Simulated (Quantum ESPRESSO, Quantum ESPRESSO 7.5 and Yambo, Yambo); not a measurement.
## How the form of the self-energy moves the gap of SnSeS (1T monolayer (Janus))

Wanted: the gap of SnSeS (1T monolayer (Janus)) under several approximations, with cost.

Calculated with Quantum ESPRESSO 7.5 and Yambo 5.3.0; PBE and many-body steps on it, plane waves.

## Step 1: The structure

The cell holds 3 atoms: 1 Sn, 1 S and 1 Se. Its edges and angles: a = 3.789 Å, b = 3.789 Å, c = 15.000 Å, α = 90.0°, β = 90.0°, γ = 120.0°. Vacuum lies along c.

The structure was relaxed with PBE. The runs that relaxed it are not among those shown.

## Step 2: Empty states on the mesh, 6×6×1 mesh, 387 bands

This step: Quantum ESPRESSO 7.5; DFT, PBE, plane waves, norm-conserving pseudopotentials.

The sums over transitions need many empty states on a uniform mesh; this step solves for them.

The input, pw.in:

```
&control
  calculation = 'nscf'
  prefix = 'x'
  outdir = 'o'
  pseudo_dir = 'pseudo'
/
&system
  ibrav = 0
  nat = 3
  ntyp = 3
  ecutwfc = 104.0
  nbnd = 387
  force_symmorphic = .true.
/
&electrons
  conv_thr = 1e-9
  electron_maxstep = 80
  diago_full_acc = .true.
  diago_thr_init = 5e-6
/
ATOMIC_SPECIES
  Sn 118.71 Sn.upf
  S 32.06 S.upf
  Se 78.971 Se.upf
CELL_PARAMETERS angstrom
  3.7894614541 -0.0000000000 0.0000000000
  -1.8947307270 3.2817698859 0.0000000000
  0.0000000000 0.0000000000 15.0000000000
ATOMIC_POSITIONS crystal
  Sn 0.0000000000 0.0000000000 0.5034423707
  S 0.3333333333 0.6666666667 0.6008069445
  Se 0.6666666667 0.3333333333 0.3957506848
K_POINTS automatic
  6 6 1 0 0 0
```

Launch:

```console
$ OMP_NUM_THREADS=1 mpirun -n 4 pw.x -nk 4 -in pw.in > pw.out
```

Output:

```text
Program PWSCF v.7.5 starts

     This program is part of the open-source Quantum ESPRESSO suite
     for quantum simulation of materials; please cite
         "P. Giannozzi et al., J. Phys.:Condens. Matter 21 395502 (2009);
         "P. Giannozzi et al., J. Phys.:Condens. Matter 29 465901 (2017);
         "P. Giannozzi et al., J. Chem. Phys. 152 154105 (2020);
     in publications or presentations arising from this work. More details at

     Atomic positions and unit cell read from directory:
     o/x.save/

     Message from routine setup:
[...]
23.9340  24.7912  24.8204  24.9983  25.3696  25.3765  25.7798  26.0355
     [... 37 further rows ...]
    86.7718  87.0622  87.1276  87.2922  87.5402  87.5425  87.8268  88.0770
    88.3349  88.4679  88.6552

          k = 0.0000-0.5774 0.0000 ( 22552 PWs)   bands (ev):

     [... further k-points ...]

     highest occupied, lowest unoccupied level (ev):    -0.4541    0.5076

     XML data file, pseudopotentials, collected wavefunctions

=------------------------------------------------------------------------------=
   JOB DONE.
=------------------------------------------------------------------------------=
```

It took 4.8 min on 4 MPI ranks of Arm Neoverse V1, shared host; peak memory 3.2 GiB.

This step gave:

| Property | Result |
| --- | --- |
| gap | 0.9617 eV |
| k of the valence top | 0, 0, 0 |
| k of the conduction bottom | 0, -0.5, 0 |
| least direct gap | 1.359 eV |
| k points computed | 7 |
| lowest point of the top converged band, above the valence top | 89.0250 eV |

On this mesh the gap is 0.962 eV.

The density comes from a self-consistent run that is not shown.

## Step 3: Conversion and set-up

This step: Yambo 5.3.0; conversion and set-up on PBE, plane waves, norm-conserving pseudopotentials.

The states are converted to the many-body program's format and the q mesh is built.

Launch:

```console
$ (cd o/x.save; p2y > p2y.log; mv SAVE ../..); yambo > setup.log
```

Output:

```text
 Yambo, version 5.3.0

 [02] CORE Variables Setup
 =========================

  [02.01] Unit cells
  ==================

  Cell kind             :  HCP
  Atoms in the cell     :  Sn  S  Se
  number of Sn atoms    :  1
  number of S  atoms    :  1
  number of Se atoms    :  1

  List of atomic masses
  Mass of Sn    :  118.7100
  Mass of S     :  32.06000
  Mass of Se    :  78.97100

  List of atomic coordinates    : [cc]
  Sn1       :   0.00000   0.00000  14.27052  order 1
  S1       : -0.29506E-09   4.1344       17.030      order 2
[...]
BZ  Q-points                                      :   36

 K/Q-points units:
 rlu = crystal or reduced units; cc = cartesian coordinates; iku = interal k-units

 Q [1]          [rlu]:  0.000000  0.000000  0.000000
 Q [2]          [rlu]: -0.23073E-16  0.16667       0.0000
 Q [3]          [rlu]: -0.46145E-16  0.33333       0.0000
 Q [4]          [rlu]:  0.69218E-16 -0.50000       0.0000
 Q [5]          [rlu]:  0.166667  0.166667  0.000000
 Q [6]          [rlu]:  0.166667  0.333333  0.000000
 Q [7]          [rlu]:  0.333333  0.333333  0.000000

  [03.01] X indexes
  =================

   [03.01.01] Sigma indexes
   ========================

 [06] Game Over & Game summary
```

## Step 4: G0W0, Godby-Needs plasmon pole

Now the one-shot GW correction: screening in the RPA, then the self-energy of the levels asked for.

This step: G0W0 on PBE, plane waves, norm-conserving pseudopotentials.

The input, gw2.in:

```
HF_and_locXC
gw0
dyson
ppa
em1d
rim_cut
rim_w
RandQpts= 3000000
RandGvec= 100 RL
CUTGeo= "slab z"
RandGvecW= 9 RL
EXXRLvcs= 104 Ry
VXCRLvcs= 416 Ry
Chimod= "HARTREE"
% BndsRnXp
 1 | 194 |
%
NGsBlkXp= 10.5 Ry
% LongDrXp
 1 | 1 | 0 |
%
% GbndRnge
 1 | 194 |
%
DysSolver= "n"
ExtendOut
PPAPntXp= 27.21138 eV
% QPkrange
 1 | 1 | 25 | 28 |
 4 | 4 | 25 | 28 |
%
```

Launch:

```console
$ OMP_NUM_THREADS=1 mpirun -n 4 yambo -F gw2.in -J gw2 -C gw2 > gw2.log
```

Output:

```text
 Yambo, version 5.3.0

 [02] CORE Variables Setup
 =========================

  [... cell, symmetries and grids as in the set-up ...]

  [02.05] Energies & Occupations
  ==============================

  [X] === General ===
  [X] Electronic Temperature                        :  0.000000  0.000000 [eV K]
  [X] Bosonic    Temperature                        :  0.000000  0.000000 [eV K]
  [X] Finite Temperature mode                       : no
  [X] El. density                                   :  0.27876E+24 [cm-3]
  [X] Fermi Level                                   : -0.454077 [eV]

  [X] === Gaps and Widths ===
  [X] Conduction Band Min                           :  0.961698 [eV]
  [X] Valence Band Max                              :  0.000000 [eV]
  [X] Filled Bands                                  :  26
  [X] Empty Bands                                   :    27   387
  [X] Direct Gap                                    :  1.358854 [eV]
  [X] Direct Gap localized at k                     :   4
  [X] Indirect Gap                                  :  0.961698 [eV]
  [X] Indirect Gap between kpts                     :   1   4
  [X] Last valence band width                       :  0.774653 [eV]
  [X] 1st conduction band width                     :  1.298098 [eV]

 [03] Transferred momenta grid and indexing
 ==========================================

 IBZ Q-points                                      :   7
 BZ  Q-points                                      :   36

 K/Q-points units:
 rlu = crystal or reduced units; cc = cartesian coordinates; iku = interal k-units

 Q [1]          [rlu]:  0.000000  0.000000  0.000000
 Q [2]          [rlu]: -0.23073E-16  0.16667       0.0000
 Q [3]          [rlu]: -0.46145E-16  0.33333       0.0000
 Q [4]          [rlu]:  0.69218E-16 -0.50000       0.0000
 Q [5]          [rlu]:  0.166667  0.166667  0.000000
 Q [6]          [rlu]:  0.166667  0.333333  0.000000
 Q [7]          [rlu]:  0.333333  0.333333  0.000000

 [04] Coloumb potential Random Integration (RIM)
 ===============================================

 Performing RIM of v_slab

  [04.01] RIM initialization
  ==========================

  * Diagonal components only detected *

  8 x (sBL volume)        :  0.043788 [a.u.]
  sBZ random points       :  3000000
  Points outside the sBZ  :  24001124
  RL volume               :  0.197045 [a.u.]
  Integrated volume       :  0.197036 [a.u.]

  [04.02] RIM integrals
  =====================

  Gamma point sphere radius             :  0.039649 [a.u.]
  Points outside the sphere             :  2398760
  [Int_sBZ(q=0) 1/q^2]*(Vol_sBZ)^(-1/3) =:  7.501586
                                 should be <:  7.795600

  Summary of Coulomb integrals for non-metallic bands |Q|[au] RIM/Bare

  Q [1] 0.100000E-4 0.962285 * Q [2] 0.168858 1.002944
  Q [5] 0.292471 1.025942 * Q [3] 0.337716 1.024230
  Q [6] 0.446756 1.017703 * Q [4] 0.506574 1.014875
  Q [7] 0.584941 1.011225
  Non-periodic chartesian directions : none
  Optical renormalization            :  28.34589 [au]
  Polarizability dimension           : length

 [05] Coloumb potential CutOffslab
 =================================

 Cut directionsZ
 Slab Cutoff:Z
 Symmetry test passed : yes

 [WARNING] [Xp] User bands 1-194 break level degeneracy

 [06] Dipoles
 ============

  [06.01] Setup: observables and procedures
  =========================================

  [WARNING] [x,Vnl] slows the Dipoles computation. To neglect it rename the ns.kb_pp file

 [07] Dynamic Dielectric Matrix (PPA)
 ====================================

 [WR./gw2//ndb.pp]---------------------------------------------------------------
  Brillouin Zone Q/K grids (IBZ/BZ)                :    7   36    7   36
  RL vectors                                       :  26593 [WF]
  Coulomb cutoff potential                         : slab z
  Electronic Temperature                           :  0.000000 [K]
  Bosonic    Temperature                           :  0.000000 [K]
[...]
RL vectors in the sum                            :  26593
  [r,Vnl] included                                 : yes
  Field direction                                  :  0.707107E-5  0.707107E-5   0.00000
  BZ energy Double Grid                            : no
  BZ energy DbGd points                            : 0
  BZ Q point size factor                           : -1.000000
  X Optical Averaged directions                    : none

 [08] Local Exchange-Correlation + Non-Local Fock
 ================================================

 [VXC] Plane waves :  180431
 [EXS] Plane waves :  22635

 QP @ state[ 1 ] K range:  1  1
 QP @ state[ 1 ] b range:  25  28
 QP @ state[ 2 ] K range:   4   4
 QP @ state[ 2 ] b range:  25  28

 [xc] Functional : Perdew, Burke & Ernzerhof(X)+Perdew, Burke & Ernzerhof(C)
 [xc] LIBXC used to calculate xc functional
  PP Number of Atomic Species                      :  3
  NLCC RL compoments                               :  180431
  PP Number of Atomic Species                      :  3
  NLCC RL compoments                               :  180431

 [xc] E_xc :  -45.32148 [Ha]
      E_xc :  -90.64297 [Ry]

  Local XC kind (lXC) : Perdew, Burke & Ernzerhof(X)+Perdew, Burke & Ernzerhof(C)
  Non-Local XC kind (nlXC) : Hartree-Fock

  Corrections @ K [1] :  [eV]
 <25|nlXC|25> = -16.47535 -0.50592E-17 <25|lXC|25> = -14.45446  0.29910E-30
 <26|nlXC|26> = -16.47532 -0.10105E-17 <26|lXC|26> = -14.45446 -0.18882E-15
 <27|nlXC|27> = -9.590992 -0.24731E-17 <27|lXC|27> = -12.84622 -0.18882E-15
 <28|nlXC|28> = -7.241613  0.53826E-18 <28|lXC|28> = -11.27862 -0.18882E-15

  Corrections @ K [4] :  [eV]
 <25|nlXC|25> = -15.97521 -0.79337E-18 <25|lXC|25> = -13.16894  0.20062E-15
 <26|nlXC|26> = -16.20802 -0.15217E-16 <26|lXC|26> = -13.86663 -0.18882E-15
 <27|nlXC|27> = -9.381032 -0.87915E-18 <27|lXC|27> = -12.56505 -0.94408E-16
 <28|nlXC|28> = -6.750505 -0.50815E-20 <28|lXC|28> = -10.96964 -0.27142E-15

 [09] Dyson equation: Newton solver
 ==================================

  [09.01] RIM-W interpolation
  ===========================

  [WARNING] RIM-W works only for 2D semiconductors with slab cutoff
  Found compatible q grid: 2D
  q_min[ 1 ]:  0.16667      0.37624E-11   0.0000     [rlu]
   0.166667  0.083333  0.000000 [iku]
  q_min[ 2 ]:  0.23073E-16  0.16667       0.0000     [rlu]
   0.23073E-16  0.16667       0.0000     [iku]
  G-vectors :   9
  G-vectors loaded:   63
  Number of interpolated frequencies:  2

  Evaluating coefficients q = 0
  Evaluating coefficients q = 0

  [09.02] RIM-W integrals
  =======================

  8 x (sBL volume)        :  0.043788 [a.u.]
  sBZ random points       :  3000000
  Points outside the sBZ  :  24001124
  RL volume               :  0.197045 [a.u.]
  Integrated volume       :  0.197036 [a.u.]

  [09.03] RIM integrals
  =====================

  Comparison between head Wc = W - v averages: < Wc > [au] RIM-W/RIM

   < -Wc [Q = 1] > 0.316934E-1 0.354088E-4 * < -Wc [Q = 2] > 0.005296 0.005125
   < -Wc [Q = 3] > 0.101576E-2 0.997298E-3 * < -Wc [Q = 4] > 0.351835E-3 0.347969E-3
   < -Wc [Q = 5] > 0.001469 0.001439 * < -Wc [Q = 6] > 0.499101E-3 0.494213E-3
   < -Wc [Q = 7] > 0.243079E-3 0.241847E-3

  Comparison between head Wc = W - v averages: < Wc > [au] RIM-W/RIM

   < -Wc [G = 1,G`=0] > 0.316934E-1 0.354088E-4 * < -Wc [G = 2,G`=0] >-0.001830 0.000000
   < -Wc [G = 3,G`=0] >-0.001830 0.000000 * < -Wc [G = 4,G`=0] >-0.991718E-5  0.00000
   < -Wc [G = 5,G`=0] >-0.989971E-5  0.00000 * < -Wc [G = 6,G`=0] > 0.143801E-3  0.00000
   < -Wc [G = 7,G`=0] > 0.143782E-3  0.00000 * < -Wc [G = 8,G`=0] >-0.256013E-4  0.00000
   < -Wc [G = 9,G`=0] >-0.255998E-4  0.00000

 [10] G0W0 (W PPA)
 =================

 [  GW  ] Bands range     :    1  194
 [GW/PPA] G damping       :  0.100000 [eV]

 QP @ state[ 1 ] K range:  1  1
 QP @ state[ 1 ] b range:  25  28
 QP @ state[ 2 ] K range:   4   4
 QP @ state[ 2 ] b range:  25  28

  Sc/G bands                                       :    1  194
  Sc/G damping                                     :  0.100000 ev
  Sc bands terminator                              : no
  Sx RL components                                 :  22635

  QP @ state[ 1 ] K range                          :  1  1
  QP @ state[ 1 ] b range                          :  25  28
  QP @ state[ 2 ] K range                          :   4   4
  QP @ state[ 2 ] b range                          :  25  28
  GF energies kind                                 : Perdew, Burke & Ernzerhof(X)+Perdew, Burke & Ernzerhof(C)
  GF WF`s kind                                     : Perdew, Burke & Ernzerhof(X)+Perdew, Burke & Ernzerhof(C)
  Xs energies kind                                 : Perdew, Burke & Ernzerhof(X)+Perdew, Burke & Ernzerhof(C)
  Xs WF`s kind                                     : Perdew, Burke & Ernzerhof(X)+Perdew, Burke & Ernzerhof(C)

 [14] Game Over & Game summary
```

Numbers from this step:

* G0W0 gap on the points computed: 2.155 eV
* starting gap on the mesh: 0.9617 eV
* k of the valence top: 0, 0, 0
* k of the conduction bottom: 0, -0.5, 0
* least direct G0W0 gap on the computed points: 2.655 eV
* Z at the valence top: 0.7578
* Z at the conduction bottom: 0.7705

The gap on the mesh goes from 0.96 eV to 2.16 eV, a correction of +1.19 eV.

(Part 1 of 2 ends here.)

[Paths, hosts, dates, memory and timing lines, banners, echoed tables and standing remarks are left out of the program output.]

[Logs are printed without paths, hosts, clocks, repeated set-up lines and the standing remarks that a program may print on its own settings, such as how far it seeks lower states.]

[Runs of the session that timed out or met a known fault of the program may be left out.]

[Hosts, paths, dates, database ids (printed as entryN), source tags and the programs' standing remarks are cut or masked in the printed files.]
